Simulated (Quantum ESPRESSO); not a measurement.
# Band extrema and thermoelectric coefficients of MgHgSe2 (invented, CuAu-ordered zincblende type)

Aim: where do the bands of MgHgSe2 (invented, CuAu-ordered zincblende type) have their extrema, how heavy are electrons and holes, and what Seebeck coefficient follows?

Program: Quantum ESPRESSO 7.5. Level of theory: DFT PBE, scalar-relativistic, plane waves, GBRV ultrasoft pseudopotentials. Results are calculated unless marked as measured.

## Step 1: Starting point

The structure is tetragonal, space group P-4m2 (No. 115). The conventional cell has a = 4.172 Å, b = 4.172 Å, c = 5.901 Å, α = 90.00°, β = 90.00°, γ = 90.00°. Nearest to Mg lie 4 Se at 2.56 Å. Nearest to Hg lie 4 Se at 2.56 Å. Nearest to Se lie 2 Mg at 2.56 Å and 2 Hg at 2.56 Å. Farther neighbours and most contacts between anions are not listed.

## Step 2: A first look on a coarse mesh

A cheap first run: it tells metal from semiconductor and sets the mesh and the occupations of what follows.

The input, probe.in:

```
&CONTROL
  calculation = 'scf'
  prefix      = 'x'
  outdir      = './tmp'
  pseudo_dir  = './pseudo'
  tprnfor     = .true.
  tstress     = .true.
  verbosity   = 'high'
/
&SYSTEM
  ibrav       = 0
  nat         = 4
  ntyp        = 3
  ecutwfc     = 45.0
  ecutrho     = 270.0
  occupations = 'smearing'
  smearing    = 'gaussian'
  degauss     = 0.01
/
&ELECTRONS
  conv_thr         = 1.0d-07
  mixing_beta      = 0.7
  electron_maxstep = 100
/
ATOMIC_SPECIES
 Mg     24.3050  Mg.upf
 Hg    200.5920  Hg.upf
 Se     78.9710  Se.upf
CELL_PARAMETERS angstrom
     4.172300000    0.000000000    0.000000000
     0.000000000    4.172300000    0.000000000
     0.000000000    0.000000000    5.900520000
ATOMIC_POSITIONS crystal
 Mg     0.000000000   0.000000000   0.000000000
 Hg     0.500000000   0.500000000   0.500000000
 Se     0.000000000   0.500000000   0.250000000
 Se     0.500000000   0.000000000   0.750000000
K_POINTS automatic
 4 4 4 0 0 0
```

Command:

```console
$ OMP_NUM_THREADS=1 mpirun -n 4 pw.x -nk 4 -in probe.in > probe.out
```

Log:

```text
Program PWSCF v.7.5

     This program is part of the open-source Quantum ESPRESSO suite
     for quantum simulation of materials; please cite
         "P. Giannozzi et al., J. Phys.:Condens. Matter 21 395502 (2009);
         "P. Giannozzi et al., J. Phys.:Condens. Matter 29 465901 (2017);
         "P. Giannozzi et al., J. Chem. Phys. 152 154105 (2020);
     in publications or presentations arising from this work. More details at

     Message from routine setup:
     using ibrav=0 with symmetry is DISCOURAGED, use correct ibrav instead

     G-vector sticks info
     --------------------
     sticks:   dense  smooth     PW     G-vecs:    dense   smooth      PW
     Sum        1353     885    261                51915    28315    4575

     Using Slab Decomposition

     bravais-lattice index     =            0
     lattice parameter (alat)  =       7.8845  a.u.
     unit-cell volume          =     693.1671 (a.u.)^3
     number of atoms/cell      =            4
     number of atomic types    =            3
     number of electrons       =        34.00
     number of Kohn-Sham states=           21
     kinetic-energy cutoff     =      45.0000  Ry
     charge density cutoff     =     270.0000  Ry
     scf convergence threshold =      1.0E-07
     mixing beta               =       0.7000
     number of iterations used =            8  plain     mixing
     Exchange-correlation= SLA  PW   PBE  PBE
                           (   1   4   3   4   0   0   0)

     celldm(1)=   7.884504  celldm(2)=   0.000000  celldm(3)=   0.000000
     celldm(4)=   0.000000  celldm(5)=   0.000000  celldm(6)=   0.000000

     crystal axes: (cart. coord. in units of alat)
               a(1) = (   1.000000   0.000000   0.000000 )
               a(2) = (   0.000000   1.000000   0.000000 )
               a(3) = (   0.000000   0.000000   1.414213 )

     reciprocal axes: (cart. coord. in units 2 pi/alat)
               b(1) = (  1.000000  0.000000  0.000000 )
               b(2) = (  0.000000  1.000000  0.000000 )
               b(3) = (  0.000000  0.000000  0.707107 )

     PseudoPot. # 1 for Mg read from file:
     ./pseudo/Mg.upf
     Pseudo is Ultrasoft, Zval = 10.0
     Using radial grid of  821 points,  7 beta functions with:
                l(1) =   0
                l(2) =   0
                l(3) =   0
                l(4) =   1
                l(5) =   1
                l(6) =   2
                l(7) =   2
     Q(r) pseudized with  8 coefficients,  rinner =    1.200   1.200   1.200
                                                       1.200   1.200

     PseudoPot. # 2 for Hg read from file:
     ./pseudo/Hg.upf
     Pseudo is Ultrasoft + core correction, Zval = 12.0
     Using radial grid of  985 points,  6 beta functions with:
                l(1) =   0
                l(2) =   0
                l(3) =   1
                l(4) =   1
                l(5) =   2
                l(6) =   2
     Q(r) pseudized with  8 coefficients,  rinner =    2.000   2.000   2.000
                                                       2.000   2.000

     PseudoPot. # 3 for Se read from file:
     ./pseudo/Se.upf
     Pseudo is Ultrasoft + core correction, Zval =  6.0
     Using radial grid of  877 points,  6 beta functions with:
                l(1) =   0
                l(2) =   0
                l(3) =   1
                l(4) =   1
                l(5) =   2
                l(6) =   2
     Q(r) pseudized with  8 coefficients,  rinner =    1.300   1.300   1.300
                                                       1.300   1.300

     atomic species   valence    mass     pseudopotential
     Mg               10.00    24.30500     Mg( 1.00)
     Hg               12.00   200.59200     Hg( 1.00)
     Se                6.00    78.97100     Se( 1.00)

      8 Sym. Ops. (no inversion) found

                                    s                        frac. trans.

      isym =  1     identity

 cryst.   s( 1) = (     1          0          0      )
                  (     0          1          0      )
                  (     0          0          1      )

 cart.    s( 1) = (  1.0000000  0.0000000  0.0000000 )
                  (  0.0000000  1.0000000  0.0000000 )
                  (  0.0000000  0.0000000  1.0000000 )

      isym =  2     180 deg rotation - cart. axis [0,0,1]

 cryst.   s( 2) = (    -1          0          0      )
                  (     0         -1          0      )
                  (     0          0          1      )

 cart.    s( 2) = ( -1.0000000  0.0000000  0.0000000 )
                  (  0.0000000 -1.0000000  0.0000000 )
                  (  0.0000000  0.0000000  1.0000000 )

      isym =  3     180 deg rotation - cart. axis [1,1,0]

 cryst.   s( 3) = (     0          1          0      )
                  (     1          0          0      )
                  (     0          0         -1      )

 cart.    s( 3) = (  0.0000000  1.0000000  0.0000000 )
                  (  1.0000000  0.0000000  0.0000000 )
                  (  0.0000000  0.0000000 -1.0000000 )

      isym =  4     180 deg rotation - cart. axis [1,-1,0]

 cryst.   s( 4) = (     0         -1          0      )
                  (    -1          0          0      )
                  (     0          0         -1      )

 cart.    s( 4) = (  0.0000000 -1.0000000  0.0000000 )
                  ( -1.0000000  0.0000000  0.0000000 )
                  (  0.0000000  0.0000000 -1.0000000 )

      isym =  5     inv. 180 deg rotation - cart. axis [0,1,0]

 cryst.   s( 5) = (     1          0          0      )
[...]
cart.    s( 5) = (  1.0000000  0.0000000  0.0000000 )
[...]
isym =  6     inv. 180 deg rotation - cart. axis [1,0,0]

 cryst.   s( 6) = (    -1          0          0      )
[...]
cart.    s( 6) = ( -1.0000000  0.0000000  0.0000000 )
[...]
isym =  7     inv.  90 deg rotation - cart. axis [0,0,-1]

 cryst.   s( 7) = (     0          1          0      )
                  (    -1          0          0      )
                  (     0          0         -1      )

 cart.    s( 7) = (  0.0000000 -1.0000000  0.0000000 )
                  (  1.0000000  0.0000000  0.0000000 )
                  (  0.0000000  0.0000000 -1.0000000 )

      isym =  8     inv.  90 deg rotation - cart. axis [0,0,1]

 cryst.   s( 8) = (     0         -1          0      )
                  (     1          0          0      )
                  (     0          0         -1      )

 cart.    s( 8) = (  0.0000000  1.0000000  0.0000000 )
                  ( -1.0000000  0.0000000  0.0000000 )
[...]
k = 0.0000-0.5000 0.1768 (  3540 PWs)   bands (ev):

[...]
4.9817   8.1394   9.6914  11.1928  11.8439

     occupation numbers
[...]
1.0000   0.0000   0.0000   0.0000   0.0000

          k = 0.0000-0.5000-0.3536 (  3544 PWs)   bands (ev):

[...]
occupation numbers
[...]
k = 0.2500 0.2500 0.0000 (  3516 PWs)   bands (ev):

[...]
occupation numbers
[...]
k = 0.2500 0.2500 0.1768 (  3537 PWs)   bands (ev):

[...]
occupation numbers
[...]
k = 0.2500 0.2500-0.3536 (  3560 PWs)   bands (ev):

[...]
occupation numbers
[...]
k = 0.2500-0.5000 0.0000 (  3542 PWs)   bands (ev):

[...]
occupation numbers
[...]
k = 0.2500-0.5000 0.1768 (  3540 PWs)   bands (ev):

[...]
occupation numbers
[...]
k = 0.2500-0.5000-0.3536 (  3524 PWs)   bands (ev):

[...]
4.3479   9.0649  10.4346  10.7245  11.0491

     occupation numbers
[...]
1.0000   0.0000   0.0000   0.0000   0.0000

          k =-0.5000-0.5000 0.0000 (  3512 PWs)   bands (ev):

[...]
3.6370   8.2521   8.5719   8.5719  10.3901

     occupation numbers
[...]
1.0000   0.0000   0.0000   0.0000   0.0000

          k =-0.5000-0.5000 0.1768 (  3524 PWs)   bands (ev):

   -69.5665 -36.3402 -36.3402 -36.3381  -6.6917  -6.6917  -1.0614  -0.9604
    -0.8519  -0.5140  -0.5140   0.3241   2.1604   3.2144   3.3015   3.3015
     3.4184   9.1210   9.3302   9.3302  10.9270

     occupation numbers
     1.0000   1.0000   1.0000   1.0000   1.0000   1.0000   1.0000   1.0000
     1.0000   1.0000   1.0000   1.0000   1.0000   1.0000   1.0000   1.0000
     1.0000   0.0000   0.0000   0.0000   0.0000

          k =-0.5000-0.5000-0.3536 (  3536 PWs)   bands (ev):

   -69.5665 -36.3402 -36.3402 -36.3381  -6.6919  -6.6919  -1.0360  -0.9649
    -0.8075  -0.4764  -0.4764   0.4044   2.0927   2.8347   3.1100   3.1100
     3.3969  10.2825  10.5990  10.5990  11.8432

     occupation numbers
     1.0000   1.0000   1.0000   1.0000   1.0000   1.0000   1.0000   1.0000
     1.0000   1.0000   1.0000   1.0000   1.0000   1.0000   1.0000   1.0000
     1.0000   0.0000   0.0000   0.0000   0.0000

     the Fermi energy is     5.9491 ev

!    total energy              =    -320.48955022 Ry
     estimated scf accuracy    <       0.00000008 Ry
     smearing contrib. (-TS)   =      -0.00000015 Ry
     internal energy E=F+TS    =    -320.48955007 Ry

     The total energy is F=E-TS. E is the sum of the following terms:
     one-electron contribution =    -141.25232953 Ry
     hartree contribution      =      84.88723043 Ry
     xc contribution           =    -115.62110890 Ry
     ewald contribution        =    -148.50334207 Ry

     convergence has been achieved in   7 iterations

     Forces acting on atoms (cartesian axes, Ry/au):

     atom    1 type  1   force =     0.00000000    0.00000000    0.00000000
     atom    2 type  2   force =     0.00000000    0.00000000    0.00000000
     atom    3 type  3   force =     0.00000000    0.00000000   -0.04129920
     atom    4 type  3   force =     0.00000000    0.00000000    0.04129920
     The non-local contrib.  to forces
     atom    1 type  1   force =     0.00000000    0.00000000    0.00000000
     atom    2 type  2   force =     0.00000000    0.00000000    0.00000000
     atom    3 type  3   force =     0.00000000    0.00000000    0.06935099
     atom    4 type  3   force =     0.00000000    0.00000000   -0.06935099
     The ionic contribution  to forces
     atom    1 type  1   force =     0.00000000   -0.00000000   -0.00000000
     atom    2 type  2   force =     0.00000000   -0.00000000    0.00000000
     atom    3 type  3   force =    -0.00000000   -0.00000000   -0.91059438
     atom    4 type  3   force =    -0.00000000   -0.00000000    0.91059438
     The local contribution  to forces
     atom    1 type  1   force =    -0.00000000    0.00000000   -0.00000000
     atom    2 type  2   force =     0.00000000    0.00000000    0.00000000
     atom    3 type  3   force =     0.00000000    0.00000000    0.80969792
     atom    4 type  3   force =    -0.00000000   -0.00000000   -0.80969792
     The core correction contribution to forces
[...]
The Hubbard contrib.    to forces
     atom    1 type  1   force =     0.00000000    0.00000000    0.00000000
     atom    2 type  2   force =     0.00000000    0.00000000    0.00000000
     atom    3 type  3   force =     0.00000000    0.00000000    0.00000000
     atom    4 type  3   force =     0.00000000    0.00000000    0.00000000
     The SCF correction term to forces
     atom    1 type  1   force =     0.00000000   -0.00000000    0.00000000
     atom    2 type  2   force =     0.00000000    0.00000000    0.00000000
     atom    3 type  3   force =    -0.00000000    0.00000000   -0.00018403
     atom    4 type  3   force =     0.00000000   -0.00000000    0.00018403

     Total force =     0.058406     Total SCF correction =     0.000260

     Computing stress (Cartesian axis) and pressure

          total   stress  (Ry/bohr**3)                   (kbar)     P=       72.56
   0.00050606  -0.00000000   0.00000000           74.44       -0.00        0.00
  -0.00000000   0.00050606   0.00000000           -0.00       74.44        0.00
   0.00000000   0.00000000   0.00046764            0.00        0.00       68.79

     kinetic stress (kbar)   7208.93     -0.00      0.00
                               -0.00   7208.93      0.00
                                0.00      0.00   7197.48

     local   stress (kbar)  -2853.42      0.00     -0.00
                                0.00  -2853.42      0.00
                               -0.00      0.00  -2675.44

     nonloc. stress (kbar)   3556.67     -0.00      0.00
                               -0.00   3556.67      0.00
                                0.00      0.00   3550.90

     hartree stress (kbar)   6024.87      0.00      0.00
                                0.00   6024.87     -0.00
                                0.00     -0.00   5965.16

     exc-cor stress (kbar)  12627.22     -0.00     -0.00
                               -0.00  12627.22      0.00
                               -0.00      0.00  12627.17

     corecor stress (kbar) -16020.41     -0.00     -0.00
                               -0.00 -16020.41      0.00
                               -0.00      0.00 -16019.70

     ewald   stress (kbar) -10469.42      0.00      0.00
                                0.00 -10469.42      0.00
                                0.00      0.00 -10576.79

     hubbard stress (kbar)      0.00      0.00      0.00
                                0.00      0.00      0.00
                                0.00      0.00      0.00

     DFT-D   stress (kbar)      0.00      0.00      0.00
[...]
XDM     stress (kbar)      0.00      0.00      0.00
[...]
dft-nl  stress (kbar)      0.00      0.00      0.00
                                0.00      0.00      0.00
                                0.00      0.00      0.00

     TS-vdW  stress (kbar)      0.00      0.00      0.00
                                0.00      0.00      0.00
                                0.00      0.00      0.00

     MDB     stress (kbar)      0.00      0.00      0.00
                                0.00      0.00      0.00
                                0.00      0.00      0.00

     3D-RISM stress (kbar)      0.00      0.00      0.00
                                0.00      0.00      0.00
                                0.00      0.00      0.00

     Writing all to output data dir ./tmp/x.save/ :
     XML data file, charge density, pseudopotentials, collected wavefunctions

   JOB DONE.
```

Elapsed: 12 s, on 4 MPI ranks of Intel Xeon Platinum 8488C (Sapphire Rapids), shared host; peak memory 0.13 GiB.

A gap read on the k-mesh alone can miss the band edges.

Numbers from this step:

```yaml
free_energy: -4360.4825 eV
energy_per_atom: -1090.1206 eV
volume_per_atom: 25.68 Å³
pressure: 7.256 GPa
gap_on_the_ground_state_mesh: 0.7404 eV
```

Force by atom:

| atom | x (eV/Å) | y (eV/Å) | z (eV/Å) | size |
| --- | --- | --- | --- | --- |
| Mg1 | 0.00 | 0.00 | 0.00 | 0.00 |
| Hg2 | 0.00 | 0.00 | 0.00 | 0.00 |
| Se3 | 0.00 | 0.00 | -1.06 | 1.06 |
| Se4 | 0.00 | 0.00 | 1.06 | 1.06 |

The cell starts compressed (7.3 GPa), and the mesh shows a gap of 0.74 eV.

(Continued in part 2 of 7.)

[Launcher and loader lines and one remark on files are left out of these logs.]

[Logs are printed without paths, hosts, clocks, repeated set-up lines and the standing remarks that a program may print on its own settings, such as how far it seeks lower states.]

[Hosts, paths, dates, database ids (printed as entryN), source tags and the programs' standing remarks are cut or masked in the printed files.]
